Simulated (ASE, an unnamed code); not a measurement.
# Random wurtzite alloy of AlN and GaN (72 atoms): a single point

What does DFT give for random wurtzite alloy of AlN and GaN (72 atoms) as built?

Main program and level: unnamed code; Kohn-Sham DFT, PBEsol, PAW (set soft_2), plane waves.

## (1) Starting point

The cell holds 72 atoms: 22 Al, 36 N and 14 Ga. Cell: a = 9.426 Å, b = 9.426 Å, c = 10.122 Å, α = 90.0°, β = 90.0°, γ = 120.0°. It derives from AlN (wurtzite) and GaN, repeated 3×3×2. Wurtzite AlN, 3 x 3 x 2 conventional cells, 14 of 36 Al sites given to Ga at random (x = 0.389), lattice by Vegard's rule (a = 3.142 Å, c = 5.061 Å); not relaxed, displaced by a Gaussian of 0.02 Å.

Structure file:

```xyz
72
Lattice="9.4257 0.0000 0.0000 -4.7129 8.1629 0.0000 0.0000 0.0000 10.1218" Properties=species:S:1:pos:R:3 pbc="T T T"
Al    0.0066    0.0172    0.0108
N    -0.0149    1.8376    0.6105
Al   -0.0002    1.8135    2.5113
N     9.3876    0.0129    3.1255
Ga    0.0060    0.0131    5.0520
N    -0.0258    1.8322    5.6718
Al   -0.0130    1.8282    7.5632
N     0.0060    0.0386    8.1884
Al    7.8342    2.7459    0.0046
N    -1.6152    4.5081    0.6087
Al   -1.5891    4.5274    2.5152
N     7.8377    2.7311    3.1447
Ga   -1.5753    2.7573    5.0249
N    -1.5752    4.5285    5.6790
Al   -1.5954    4.5068    7.5905
N     7.8426    2.7343    8.1909
Al    6.2565    5.4281   10.0948
N    -3.1384    7.2452    0.5894
Al   -3.1610    7.2594    2.5691
N     6.2633    5.4249    3.1304
Ga    6.2400    5.4193    5.0871
N    -3.1375    7.2542    5.6899
Ga   -3.1155    7.2659    7.5820
N    -3.1428    5.4719    8.1689
Al    3.1735    0.0087    0.0057
N     3.1650    1.8181    0.6007
Al    3.1402    1.8535    2.5119
N    -1.5906    8.1533    3.1557
Al   -1.5587    8.1470    5.0818
N     3.1593    1.7905    5.6484
Al    3.1510    1.8122    7.5815
N     3.1270    0.0002    8.2189
Al    1.6066    2.7149   10.1157
N     1.5701    4.5571    0.6207
Al    1.5816    4.5085    2.5211
N     1.5647    2.7496    3.1671
Ga    1.5899    2.7396    5.0829
N     1.5902    4.5892    5.6641
Al    1.6108    4.5679    7.6105
N     1.5816    2.7404    8.1672
Ga   -0.0345    5.4398   10.1102
N    -0.0010    7.2553    0.6566
Al   -0.0135    7.2336    2.5312
N    -0.0141    5.4407    3.1319
Al   -0.0045    5.4329    5.0635
N    -0.0305    7.2505    5.6832
Ga    0.0066    7.2784    7.5792
N     0.0199    5.4668    8.1903
Ga    6.3030    0.0281    0.0182
N     6.2975    1.8380    0.5745
Ga    6.2978    1.8157    2.5135
N     1.5953    8.1477    3.1560
Ga    6.2772    0.0311    5.0876
N     6.2431    1.8435    5.6939
Al    6.3357    1.8003    7.6271
N     6.2848    0.0287    8.2001
Al    4.7055    2.7185   10.1040
N     4.7031    4.5362    0.6304
Al    4.6951    4.5180    2.5217
N     4.7260    2.7150    3.1242
Ga    4.7007    2.7152    5.0286
N     4.7167    4.5565    5.6761
Al    4.6949    4.5294    7.5798
N     4.7032    2.7064    8.2129
Ga    3.1320    5.4405    0.0161
N     3.1449    7.3153    0.6044
Ga    3.1397    7.2360    2.5246
N     3.1607    5.4336    3.1349
Al    3.1700    5.3948    5.0901
N     3.1674    7.2493    5.6295
Ga    3.1326    7.2622    7.5786
N     3.1233    5.4339    8.1986
```

What the set-up can't give: The host structure and its lattice constant were typed by rule, without a check against the phase diagram. Sampling is at Γ alone, for a cell whose shortest periodic width is 8 Å.

## (2) Plane-wave single point

One self-consistent run at the given positions yields energy and forces.

Input file input.yaml:

```yaml
crystal:
  lattice:
    - [9.4257, 0.0, 0.0]
    - [-4.71285, 8.1629, 0.0]
    - [0.0, 0.0, 10.1218]
  atoms:
    - { symbol: Al, position: [0.00176, 0.00211, 0.00107] }
    - { symbol: "N", position: [0.11097, 0.22511, 0.06032] }
    - { symbol: Al, position: [0.11106, 0.22216, 0.24811] }
    - { symbol: "N", position: [0.99675, 0.00158, 0.30879] }
    [... 62 atom lines left out ...]
    - { symbol: Ga, position: [0.77632, 0.88645, 0.24942] }
    - { symbol: "N", position: [0.66815, 0.66564, 0.30972] }
    - { symbol: Al, position: [0.66676, 0.66089, 0.50288] }
    - { symbol: "N", position: [0.78008, 0.88808, 0.55618] }
    - { symbol: Ga, position: [0.77718, 0.88966, 0.74874] }
    - { symbol: "N", position: [0.6642, 0.66568, 0.80999] }
kpoints:
  mp_grid: { grid: [1, 1, 1] }
hamiltonian:
  xc: pbesol
scf:
  occupations: { method: fermi_dirac, width: 0.05 }
output:
  forces: true
  stress: true
  populations: true
  dos:
    method: { smearing: { sigma: 0.08 } }
    de: 0.1
    projected: { site_lists: { Al: [Al], Ga: [Ga], "N": ["N"] } }
  eigenvalues: true
  write_density: true
  write_potential: true
  volumetric_format: npy
```

Command:

```console
$ dft run input.yaml --threads 8 --pin off --max-ram 15872MiB --backend cpu --events-out ev --progress --plain --runs-dir out
```

Numbers of over 12 decimals in the logs are rounded to 6 here.

The log of the run:

```text
Engine: dft, aarch64-unknown-linux-gnu
Pseudopotentials: kind: paw
Pseudopotential: Al, paw, valence charge 3, recommended cutoff 420 eV (normal), Al.paw
Pseudopotential: N, paw, valence charge 5, recommended cutoff 420 eV (normal), N.paw
Pseudopotential: Ga, paw, valence charge 13, recommended cutoff 420 eV (normal), Ga.paw
[... 3 lines on functional and potentials left out ...]
Crystal: 72 atoms, lattice volume = 778.782 Å³
Basis set: ecut = 420 eV, 15249 PW (Γ), exchange–correlation on 128×128×144 points (8 copies of the dense FFT grid, shifted against one another)
Bands: 286, of which v1, the nominal top of the filled ones, is band 214 counted from 1 (213 counted from 0)
Symmetry: 1 space group operations
Space group: P1 (ITA 1), of the structure as read, at distance tolerance 9.2e-5 Å
k-points: 1
[... 10 lines on functional and potentials left out ...]
Initial density: superposition of atomic densities (neutral atoms: chi_scale 0, normalization atom), corrected by the library's trained network
Initial wavefunctions: pseudopotential atomic-orbital guess
Functional: x = pbesol(κ = 0.804, μ = 0.123457), c = pbesol(β = 0.046)
SCF iter   1: F=—  HF=-77645.194785 eV  |F-HF|=—  |Δ(HF+E_count)|=         —  Δρ=7.73e-3  dr2=4.25e-1  ethr=1.77e-3  ⟨swp⟩=6.0  Hψ=1157  notcnv=0  defer=10
preconditioner: auto → Resta (q_TF=auto, 2.469 Å⁻¹)  ε∞=4.3  [insulator: Δε(μ)=3.037 eV  Ē_g=15.108 eV  σ=0.050 eV  W_gap=1.00  n_scr=210 (ndim 8)  ℏωp=27.5 eV  f_vac=0.000  D(μ)=0.00/eV (n_scr^D=0)  ε∞_Penn≈4.3]
SCF iter   2: F=—  HF=-77645.075122 eV  |F-HF|=—  |Δ(HF+E_count)|=   1.20e-1  Δρ=1.85e-3  dr2=2.58e-2  ethr=9.94e-5  ⟨swp⟩=2.0  Hψ=401  notcnv=0  defer=67
SCF iter   3: F=—  HF=-77645.071058 eV  |F-HF|=—  |Δ(HF+E_count)|=   4.06e-3  Δρ=7.85e-4  dr2=5.37e-3  ethr=6.02e-6  ⟨swp⟩=2.0  Hψ=305  notcnv=0  defer=67
SCF iter   4: F=—  HF=-77645.070121 eV  |F-HF|=—  |Δ(HF+E_count)|=   9.36e-4  Δρ=2.24e-4  dr2=3.23e-4  ethr=1.25e-6  ⟨swp⟩=2.0  Hψ=327  notcnv=0  defer=67
SCF iter   5: F=—  HF=-77645.070028 eV  |F-HF|=—  |Δ(HF+E_count)|=   9.39e-5  Δρ=8.14e-5  dr2=6.05e-5  ethr=7.54e-8  ⟨swp⟩=2.0  Hψ=433  notcnv=0  defer=67
SCF iter   6: F=—  HF=-77645.069359 eV  |F-HF|=—  |Δ(HF+E_count)|=   6.69e-4  Δρ=2.99e-5  dr2=8.19e-6  ethr=1.41e-8  ⟨swp⟩=2.0  Hψ=493  notcnv=0  defer=67
SCF iter   7: F=—  HF=-77645.069357 eV  |F-HF|=—  |Δ(HF+E_count)|=   1.61e-6  Δρ=7.39e-6  dr2=4.42e-7  ethr=1.91e-9  ⟨swp⟩=2.0  Hψ=403  notcnv=0  defer=67
SCF iter   8: F=-77645.069357 eV  HF=-77645.069357 eV  |F-HF|=3.75e-9  |Δ(HF+E_count)|=   3.59e-8  Δρ=2.10e-6  dr2=3.77e-8  ethr=2.34e-11  ⟨swp⟩=17.0  Hψ=2358  notcnv=0
SCF 1 converged in 8 iterations: F = -77645.069357 eV  dr2 = 3.77e-8
  greatest PAW one-centre occupation: 0.996 electrons in one spin orbital (limit 2), on the Ga atom at site 22 (counted from 0), in its partial waves of l = 2
SCF converged after 8 iterations
Free energy (F): -77645.069357 eV
Harris-Foulkes:  -77645.069357 eV  (|F-HF|=3.75e-9)
Internal energy: -77645.069357 eV  (E = F + TS)
E sigma→0 (E₀):  -77645.069357 eV
Fermi energy:    9.766266 eV
--- Per-component energies (eV) ---
  E_band       = 102.592450
  E_kinetic    = 6963.069279
  E_local      = -41348.542823  (includes V_loc(G=0)·N_el)
  E_nonlocal   = 7880.156680
  E_hartree    = 18742.892360
  E_xc         = -4003.312017
  E_vxc        = -4239.569965  (∫ρ·V_xc dr)
  E_paw        = -41778.093357  (= ΣΔE_a)
  E_vpaw       = -6638.309686  (= ΣTr[D̂ρ^β])
  E_aug_tail   = 0.002041  (compensation charges beyond the density's cutoff)
  E_ewald      = -24114.755826
  E_core_change = 13.514306  (= ΣΔE_core)
  E_smearing   = -0.000000  (= −TS)
  E_closure    = -0.000000  (closes the sum)
  Σ components = -77645.069357   (vs F -77645.069357, Δ=0.00e0)
--- Forces (eV/Å), atoms counted from 1 ---
  atom   1  Al     0.24693318    -0.00962777    -0.31056774
  atom   2  N      0.44274807     0.11196269    -0.23077254
  atom   3  Al    -0.16975132     0.19709135     0.46771387
  atom   4  N      1.35689362     0.47360347    -0.48993525
  atom   5  Ga     0.03209320     0.01396627     0.01965042
  atom   6  N      0.43982398     0.10563222     0.51476250
  atom   7  Al     0.28127950     0.08814512     0.48894373
  atom   8  N     -0.18718893     0.35240428     0.67037668
  atom   9  Al     0.55091246    -0.39999208    -0.24965511
  atom  10  N     -0.34672901     0.17803890     0.01654391
  atom  11  Al     0.01105581     0.34658950     0.40546329
  atom  12  N      1.04144854     0.29704036    -1.20301335
  atom  13  Ga    -0.38138247    -0.62422764     0.60822817
  atom  14  N      0.62305385     0.73534318     0.50056533
[...]
atom  71  Ga     0.48714570     0.10463465    -0.12704852
  atom  72  N      0.76721693    -0.26120109    -0.35041665
  max |Σ_I F_I| component: 1.13e-5 eV/Å
--- Stress (GPa, compression-positive) ---
        1.072099       0.211458       0.168726
        0.211459       0.986005      -0.227512
        0.168724      -0.227522      -0.047832
  P = ⅓ Tr σ = 0.6701 GPa (6.701 kbar)
--- Band table (eV) ---
  k-point 0: bands = ["-7.4129", "-6.7948", "-6.6999", "-6.6173", [... 270 levels ...], "17.3948", "17.4556", "17.4870", "17.5505", "17.6013", "17.6922", "17.7184", "17.7265", "17.7609", "17.8568", "18.0756", "18.2296"]
--- Löwdin populations: 72 sites ---
  site symbol       q [e]
     0     Al      1.9137
     1      N      6.0049
     2     Al      1.9046
[...]
71      N      5.8867
  spilling = 0.004620 (of n_electrons = 428.000000)
```

The job ended after 4.8 s (8 threads of Arm Neoverse V2, shared host; peak memory 1 GiB).

In the SCF lines HF is the Harris–Foulkes energy and dr2 the Hartree energy of the density residual, in eV; the loop may stop once dr2 is under the threshold and the program's other checks hold. Hψ counts applications of the Hamiltonian.

Numbers from this run:

```yaml
free_energy: -77645.0694 eV
free_energy_per_atom: -1078.4037 eV/atom
scf_cycles: 8
pressure: 0.6701 GPa
r_m_s_force_component: 0.5219 eV/Å
longest_force: 1.763 eV/Å
fermi_energy: 9.766 eV
spacing_of_highest_filled_and_lowest_empty_level: 3.088 eV
spilling_of_the_projection: 0.00462
```

Length of the force by element:

| element | coordination | atoms | mean length of the force (eV/Å) | spread | least | most |
| --- | --- | --- | --- | --- | --- | --- |
| Al | all | 22 | 0.731 | 0.334 | 0.166 | 1.56 |
| Ga | all | 14 | 0.581 | 0.346 | 0.0401 | 1.49 |
| N | all | 36 | 0.936 | 0.429 | 0.271 | 1.76 |

Löwdin charges by element (they lack the spilled electrons, 0.027 e an atom on average):

| element | coordination | atoms | mean charge (e) | spread | least | most |
| --- | --- | --- | --- | --- | --- | --- |
| Al | all | 22 | 1.09 | 0.0092 | 1.07 | 1.11 |
| Ga | all | 14 | 0.753 | 0.0051 | 0.744 | 0.759 |
| N | all | 36 | -0.906 | 0.0684 | -1.02 | -0.799 |

Charge against the make-up of the first shell:

```csv
Ga neighbours of N,atoms,mean charge (e)
0,8,-1.00
1,7,-0.943
2,14,-0.879
3,7,-0.808
```

States in the cell by windows of 1 eV, zero at the Fermi level; the larger projections on atomic orbitals stand beside the total:

```csv
from (eV),to (eV),total,N p,Al p,Ga p,N s,Ga s,Ga d
-14,-13,30.7,0.6,2.1,2.1,8.6,0.5,16.4
-13,-12,8.7,0.1,0.4,0.9,3.1,0.1,4.2
-12,-9,0.0,0.0,0.0,0.0,0.0,0.0,0.0
-9,-8,2.0,1.1,0.3,0.2,0.0,0.3,0.0
-8,-7,14.6,8.3,0.6,0.4,0.7,3.9,0.1
-7,-6,46.9,28.5,5.1,3.7,2.2,2.2,0.4
-6,-5,26.3,17.2,2.6,1.6,1.5,0.8,0.3
-5,-4,16.2,11.9,1.5,1.2,0.5,0.2,0.2
-4,-3,46.8,37.7,4.2,3.1,0.4,0.2,0.4
-3,-2,53.8,46.6,3.2,2.5,0.0,0.1,0.6
-2,-1,9.4,8.7,0.1,0.2,0.0,0.0,0.2
-1,1,0.0,0.0,0.0,0.0,0.0,0.0,0.0
1,2,2.0,0.0,0.0,0.0,1.0,0.4,0.0
2,3,0.0,0.0,0.0,0.0,0.0,0.0,0.0
3,4,33.3,3.0,10.9,5.6,6.5,2.6,0.0
4,5,24.3,2.4,7.0,3.9,4.7,1.4,0.0
```

The curve was stored every 0.10 eV, coarse against its broadening of 0.08 eV, so these counts are rough.

Between -18 and -14 eV lie 173 more states.

The levels nearest the highest filled one (over half full), pooled over k-points and spins:

| level less the highest filled one (eV) | occupation |
| --- | --- |
| -0.524 | 2 |
| -0.461 | 2 |
| -0.412 | 2 |
| -0.0747 | 2 |
| -0.0312 | 2 |
| 0 | 2 |
| 3.09 | 0 |
| 4.74 | 0 |
| 4.81 | 0 |
| 5.00 | 0 |
| 5.04 | 0 |
| 5.09 | 0 |

Electrostatic potential energy in the ac plane at fractional y = 0.000, with atoms of Al and N and Ga within 0.2 Å of it. With pseudopotentials it is smooth inside the atoms' cores, unlike the true potential.

Ten even steps from '0' (-40 eV) to '9' (12 eV), each cell a mean:
```
76799976776799965555899867
67899997667899986668999986
78999998779999998789999998
14999995116999983128999972
02898883004988971007988960
36887787447877885358877884
99987899999977899999877899
99999999999999999999999999
99999999999999999999999999
78999998778999998779999998
55799986666899975556999865
55699976886799865555899855
55699976776799965556899855
56899997667999986668999976
78999998779999998789999997
15999995116999994027999971
03888883004988982006988950
36887897348987896348877883
99987899999988899999888999
99999999999999999999999999
99999999999999999999999999
78999998778999998779999987
66799986666899975556899876
87799976886799865555899868
```
Columns run along a (9.4 Å; values clipped at the 3rd and 97th percentile), rows up along c (10.1 Å). Atoms in or near the plane, at fractional coordinates: Al at (0.00, 0.00), N at (0.00, 0.31), Ga at (0.00, 0.50), N at (0.00, 0.81), Al at (0.34, 0.00), N at (0.33, 0.31), Al at (0.33, 0.50), N at (0.33, 0.81), Ga at (0.67, 0.00), N at (0.67, 0.31), Ga at (0.67, 0.50), N at (0.67, 0.81).

Valence density in the ac plane at fractional y = 0.000, with atoms of Al and N and Ga within 0.2 Å of it. It is the smooth field of the valence electrons, not physical close to the nuclei.

Values in e/Å³, 13 rows by 16 columns, each cell a mean:
```
 0  0  0  0  0  0  0  0  0  0  7  4  0  0  0  0
 1  0  0  0  1  2  1  0  0  0  2  1  0  0  0  1
 3  1  0  0  2  3  2  0  0  1  3  2  1  0  1  2
 1  0  0  0  0  1  0  0  0  0  1  1  0  0  0  1
 0  0  0  0  0  0  0  0  0  0  0  0  0  0  0  0
 3  0  0  0  0  0  0  0  0  0  3  2  0  0  0  2
20  1  0  0  0  0  0  0  0  1 20  9  0  0  0  9
 1  0  0  0  0  1  0  0  0  0  1  1  0  0  0  1
 3  1  0  0  2  3  1  0  0  1  3  2  0  0  0  2
 2  1  0  0  1  2  1  0  0  1  2  1  0  0  0  2
 0  0  0  0  0  0  0  0  0  0  0  0  0  0  0  0
 0  0  0  0  0  0  0  0  0  0  0  0  0  0  0  0
 0  0  0  0  0  0  0  0  0  1 15  9  1  1  0  0
```
Columns run along a (9.4 Å), rows up along c (10.1 Å). Atoms in or near the plane, at fractional coordinates: Al at (0.00, 0.00), N at (0.00, 0.31), Ga at (0.00, 0.50), N at (0.00, 0.81), Al at (0.34, 0.00), N at (0.33, 0.31), Al at (0.33, 0.50), N at (0.33, 0.81), Ga at (0.67, 0.00), N at (0.67, 0.31), Ga at (0.67, 0.50), N at (0.67, 0.81).

Mean Löwdin charges: Al +1.09, Ga +0.75, N -0.91 e (they miss 0.46 % of the electrons, so they add up to more than the cell's charge). The charge on N changes by +0.066 e for each Ga neighbour that takes the place of another kind, on average. The largest share in the top eV of filled states is N p (92 % of the projected weight), and in the lowest eV of empty states N s (49 % of the projected weight).

## (3) Local order

These statistics describe the geometry on which the runs were made.

Density 4.42 g/cm³, 10.82 Å³ an atom.

Pair distribution functions g(r), in bins of 0.2 Å:

```csv
r (Å),total,N-N,N-Al,N-Ga,Al-Al,Al-Ga,Ga-Ga
1.80,1.26,0.00,2.56,2.46,0.00,0.00,0.00
2.00,3.44,0.00,6.85,6.95,0.00,0.00,0.00
2.20,0.00,0.00,0.00,0.00,0.00,0.00,0.00
2.40,0.00,0.00,0.00,0.00,0.00,0.00,0.00
2.60,0.00,0.00,0.00,0.00,0.00,0.00,0.00
2.80,0.00,0.00,0.00,0.00,0.00,0.00,0.00
3.00,1.15,2.08,0.04,0.13,2.71,2.23,2.00
3.20,4.57,8.49,0.83,0.75,8.17,7.84,9.30
3.40,0.00,0.00,0.00,0.00,0.00,0.00,0.00
3.60,2.15,0.00,4.05,4.67,0.00,0.00,0.00
3.80,0.71,0.00,1.67,1.06,0.00,0.00,0.00
4.00,0.00,0.00,0.00,0.00,0.00,0.00,0.00
4.20,0.00,0.00,0.00,0.00,0.00,0.00,0.00
4.40,2.61,2.64,2.58,2.58,2.48,2.89,2.26
4.60,0.02,0.00,0.04,0.03,0.00,0.00,0.00
4.80,1.65,0.00,3.31,3.29,0.00,0.00,0.00
5.00,0.31,0.61,0.02,0.03,0.60,0.64,0.49
5.20,0.03,0.05,0.00,0.00,0.00,0.15,0.00
5.40,2.60,5.22,0.00,0.00,4.87,5.76,4.18
5.60,0.06,0.03,0.07,0.08,0.00,0.10,0.10
5.80,1.17,0.08,2.27,2.29,0.15,0.00,0.00
6.00,1.77,2.83,0.72,0.69,2.74,2.94,2.85
6.20,0.91,0.93,0.84,1.00,0.94,0.82,1.04
6.40,0.42,0.38,0.53,0.34,0.42,0.40,0.40
6.60,1.82,0.00,3.64,3.65,0.00,0.00,0.00
6.80,0.24,0.00,0.47,0.49,0.00,0.00,0.00
7.00,1.66,2.10,1.22,1.22,1.96,2.29,1.80
7.20,0.17,0.00,0.31,0.35,0.03,0.00,0.00
```

Bonds by pair of elements; cutoffs follow the first minimum of g(r), held within bounds set by covalent radii, and pairs that aren't listed don't count as bonded:

```csv
pair A-B,cutoff (Å),bonds,mean length (Å),spread (Å),shortest (Å),B about A,A about B
N-Al,2.33,88,1.91,0.027,1.84,2.44,4
N-Ga,2.38,56,1.92,0.024,1.85,1.56,4
```

How many atoms have how many bonded neighbours:

```csv
element,mean,4
Al,4,22
Ga,4,14
N,4,36
```

Bond angles, per cent of each kind in bins of 5°:

```
angle (°)  N-Al-N  Al-N-Ga  N-Ga-N  Al-N-Al  Ga-N-Ga
  100–105     0.8      0.0     1.2      0.0      0.0
  105–110    64.4     64.3    58.3     62.7     74.3
  110–115    34.8     35.7    40.5     37.3     25.7
```

Bond angles (no mean is given where the spread exceeds 20°):

```csv
angle,count,mean (°),spread (°)
N-Al-N,132,110,1.6
Al-N-Ga,98,110,1.6
N-Ga-N,84,110,1.5
Al-N-Al,83,110,1.4
Ga-N-Ga,35,109,1.5
```

Rings of the network by King's shortest-path rule, up to 12 atoms, one path for each pair of neighbours; H, halogens, alkali and alkaline-earth atoms are left out, and the last column divides by all other atoms, bonded or not:

| ring size (atoms) | rings | per network atom |
| --- | --- | --- |
| 6 | 142 | 1.97 |

First main peaks of g(r), for some of the pairs, lie near 3.13 Å (N-N), 1.91 Å (N-Al), 1.92 Å (N-Ga), 3.13 Å (Al-Al), 3.13 Å (Al-Ga) and 3.13 Å (Ga-Ga). With the cutoffs above, all Al atoms have 4, all Ga atoms have 4 and all N atoms have 4 bonded neighbours. The N-Al-N angle averages 110° with a spread of 1.6°. All rings counted have 6 atoms.

The surroundings of N24, which bears the longest force, nearest first, numbered as they follow in the input and with coordinates relative to it.

| atom | x | y | z | distance (Å) | bonds | Löwdin charge (e) | Fx | Fy | Fz (eV/Å) |
| --- | --- | --- | --- | --- | --- | --- | --- | --- | --- |
| N24 | 0.00 | 0.00 | 0.00 | 0.00 | 4 | -0.94 | -0.27 | -1.65 | 0.56 |
| Ga23 | 0.03 | 1.79 | -0.59 | 1.89 | 4 | 0.75 | -0.72 | 0.24 | 0.32 |
| Al15 | 1.55 | -0.97 | -0.58 | 1.91 | 4 | 1.10 | 0.45 | 0.82 | -0.01 |
| Al17 | -0.03 | -0.04 | 1.93 | 1.93 | 4 | 1.09 | 0.11 | 0.53 | 0.31 |
| Al63 | -1.59 | -0.94 | -0.59 | 1.94 | 4 | 1.10 | 0.35 | -0.01 | 0.48 |
| N22 | 0.01 | 1.78 | -2.48 | 3.05 | 4 | -0.81 | 0.60 | 0.41 | -0.91 |
| Ga21 | -0.04 | -0.05 | -3.08 | 3.08 | 4 | 0.76 | 1.14 | 0.66 | -0.69 |
| N62 | -1.57 | -0.92 | -2.49 | 3.08 | 4 | -0.89 | -1.18 | -0.72 | 0.79 |

The column of bonds counts only the pairs N-Al within 2.33 Å, N-Ga within 2.38 Å; other neighbours, such as metal atoms beside each other in a compound, aren't counted, and periodic images can show an atom twice.

## (4) Summary of results

* free energy per atom: -1078.4037 eV/atom
* density: 4.422 g/cm³
* pressure: 0.6701 GPa
* r.m.s. force component: 0.5219 eV/Å
* gap (highest filled to lowest empty level): 3.088 eV
* wall time of the 1 DFT run: 4.8 s

What this shows: Between filled and empty levels lie 3.09 eV at Γ alone; the mesh holds the band edges only if they fold onto it, so the gap at this level can be narrower or closed, while semilocal functionals tend to narrow gaps against experiment. With the cutoffs above, all Al atoms have 4, all Ga atoms have 4 and all N atoms have 4 bonded neighbours.

Caveats: The geometry was built by rule, was displaced at random and isn't relaxed at this level: its force components are 0.52 eV/Å r.m.s.

[Logs are printed without paths, hosts, clocks, repeated set-up lines and the standing remarks that a program may print on its own settings, such as how far it seeks lower states.]

[Hosts, paths, dates, database ids (printed as entryN), source tags and the programs' standing remarks are cut or masked in the printed files.]
